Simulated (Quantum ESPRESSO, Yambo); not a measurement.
A series of runs on HfS2 (1T monolayer).

The cell holds 3 atoms: 1 Hf and 2 S. Its edges and angles: a = 3.654 Å, b = 3.654 Å, c = 16.000 Å, α = 90.0°, β = 90.0°, γ = 120.0°. Vacuum lies along c.

```xyz
3
Lattice="3.6538 0.0000 0.0000 -1.8269 3.1643 0.0000 0.0000 0.0000 16.0000" Properties=species:S:1:pos:R:3
Hf    0.0000    0.0000    8.0000
S     0.0000    2.1095    9.4429
S     1.8269    1.0548    6.5571
```

The structure was relaxed with PBE. The runs that relaxed it are not among those shown. Spin-orbit coupling is left out unless a run names it.

Binding of the lowest exciton below the direct gap on several meshes. Program: Yambo 5.3.0.

```
    run  100 / in-plane k points  binding (eV)
18×18×1                   0.3086         0.824
15×15×1                   0.4444         0.829
12×12×1                   0.6944         0.843
  6×6×1                    2.778         1.063
```

**Question.** Fit the values against 100 / in-plane k points by a straight line and predict the withheld run, 9×9×1 (100 / in-plane k points = 1.235). How good is the prediction?

Least squares: the means are x = 1.056 and y = 0.890 eV; Σ(x − x̄)(y − ȳ) = 0.4019 and Σ(x − x̄)² = 4.028, so the slope is 0.09977.

binding: 0.785 +0.0998 x eV, with an r.m.s. residual of 0.007 eV. It predicts 0.908 eV; the run gave 0.919 eV, a miss of +0.011 eV, 5 % of the range of the series. The prediction is good.

With all rows in place the slope between neighbours lies between +0.03958 and +0.1398, so the series is no line and its intercept is not to be trusted; the two rows nearest to it give 0.812 eV.

Limits: not at the basis limit; no spin-orbit coupling.

Wall times in the study that this comes from, which may hold more runs than are used here (PBE, HfS2, 3 atoms, cutoff 50 Ry), on shared hosts:

| program | run | k-mesh | bands | hardware | wall time |
| --- | --- | --- | --- | --- | --- |
| Quantum ESPRESSO's pw.x | SCF | 9×9×1 | – | 8 MPI ranks of Arm Neoverse V1 | 7.8 s |
| Quantum ESPRESSO's pw.x | states at fixed density | 9×9×1 | 34 | 8 MPI ranks of Arm Neoverse V1 | 3.8 s |
| Quantum ESPRESSO's pw.x | states at fixed density | 12×12×1 | 34 | 8 MPI ranks of Arm Neoverse V1 | 6.3 s |
| Quantum ESPRESSO's pw.x | states at fixed density | 15×15×1 | 34 | 8 MPI ranks of Arm Neoverse V1 | 8.4 s |
| Quantum ESPRESSO's pw.x | states at fixed density | 18×18×1 | 34 | 8 MPI ranks of Arm Neoverse V1 | 11 s |

Each time is that of one step. Some steps read the files of earlier runs, which need not all be listed here.

[Paths, hosts, dates, memory and timing lines, banners, echoed tables and standing remarks are left out of the program output.]

[Logs are printed without paths, hosts, clocks, repeated set-up lines and the standing remarks that a program may print on its own settings, such as how far it seeks lower states.]

[Runs of the session that timed out or met a known fault of the program may be left out.]

[Hosts, paths, dates, database ids (printed as entryN), source tags and the programs' standing remarks are cut or masked in the printed files.]

[This study's Quantum ESPRESSO runs used version 7.5.]
